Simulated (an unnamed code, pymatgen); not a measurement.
**An unknown phase: cell and symmetry from its lines**

A single-phase powder gives the lines below with neutrons of λ = 2.52 Å. Its formula is CrMoPN.

Calculated pattern (pymatgen): kinematic powder neutron diffraction, constant wavelength, bound coherent scattering lengths of natural elements, Lorentz factor 1/(sin² θ cos θ), nuclear scattering alone, isotropic B of 0.73 Å² (Mo), 0.88 Å² (Cr), 1.16 Å² (P) and 1.36 Å² (N). Listed are all lines between 10° and 95°, the first 16.

| 2θ (°) | d (Å) | I |
| --- | --- | --- |
| 24.331 | 5.9791 | 38.3 |
| 35.871 | 4.0916 | 11.5 |
| 49.855 | 2.9896 | 6.2 |
| 52.799 | 2.8338 | 0.2 |
| 53.372 | 2.8056 | 5.5 |
| 57.052 | 2.6384 | 42.3 |
| 59.483 | 2.5399 | 2.7 |
| 65.484 | 2.3296 | 58.2 |
| 75.561 | 2.0567 | 3.1 |
| 76.034 | 2.0458 | 11.2 |
| 78.391 | 1.9938 | 13.9 |
| 78.425 | 1.9930 | 4.3 |
| 81.460 | 1.9310 | 10.0 |
| 83.545 | 1.8914 | 100.0 |
| 84.272 | 1.8781 | 10.0 |
| 89.795 | 1.7851 | 0.4 |

**Task.** Index the lines, give the cell and say what the absences tell of the space group.

A cell with orthorhombic axes accounts for every line: 1/d² = h²/a² + k²/b² + l²/c². Least squares over the listed lines gives 1/a² = 0.124523, 1/b² = 0.027972 and 1/c² = 0.031760 Å⁻².

```
2θ (°)  1/d² obs  hkl  1/d² calc
24.331   0.02797  010    0.02797
35.871   0.05973  011    0.05973
49.855   0.11189  020    0.11189
52.799   0.12452  100    0.12452
53.372   0.12704  002    0.12704
57.052   0.14365  021    0.14365
59.483   0.15502  012    0.15501
65.484   0.18426  111    0.18426
75.561   0.23641  120    0.23641
76.034   0.23893  022    0.23893
78.391   0.25156  102    0.25156
78.425   0.25175  030    0.25175
81.460   0.26817  121    0.26817
83.545   0.27953  112    0.27954
84.272   0.28351  031    0.28351
89.795   0.31381  013    0.31382
```

Cell: a = 2.8338 Å, b = 5.9791 Å, c = 5.6112 Å; volume 95.1 Å³. The axes may be named in another order, which changes the symbols below.

In the true structure no condition holds for general hkl: the lattice is primitive. Further conditions: h0l: l=2n (conditions on zones mark glide planes, those on rows screw axes). Absences alone leave Pmc2_1, P2cm and Pmcm; intensities must choose among them.

In the model, 2 formula units of CrMoPN fill the cell, 11.9 Å³ a site, density 6.74 g/cm³.

Structure used (CrMoPN, Pmc2_1 (no. 26)):

```csv
site,atom,x,y,z
2a,Mo,0,0.9826,0.9741
2b,Cr,1/2,0.6130,0.0530
2a,P,0,0.3512,0.2235
2b,N,1/2,0.1214,0.7302
```

The structure is made up (other elements in a known structure type) and was relaxed with DFT (PBEsol) in that symmetry; it need not be stable.

What the underlying runs cost (CrMoPN), all on 4 threads of Arm Neoverse V2, shared host:

| program | run | level | atoms | k-mesh | cutoff | wall time |
| --- | --- | --- | --- | --- | --- | --- |
| pymatgen | neutron powder pattern | – | – | – | – | 1.1 s |
| unnamed code | cell relaxation | PBEsol, spin-polarised | 8 | 9×5×5 | 420 eV | 2.8 min |

[Logs are printed without paths, hosts, clocks, repeated set-up lines and the standing remarks that a program may print on its own settings, such as how far it seeks lower states.]

[A formula made up here can match a known compound.]
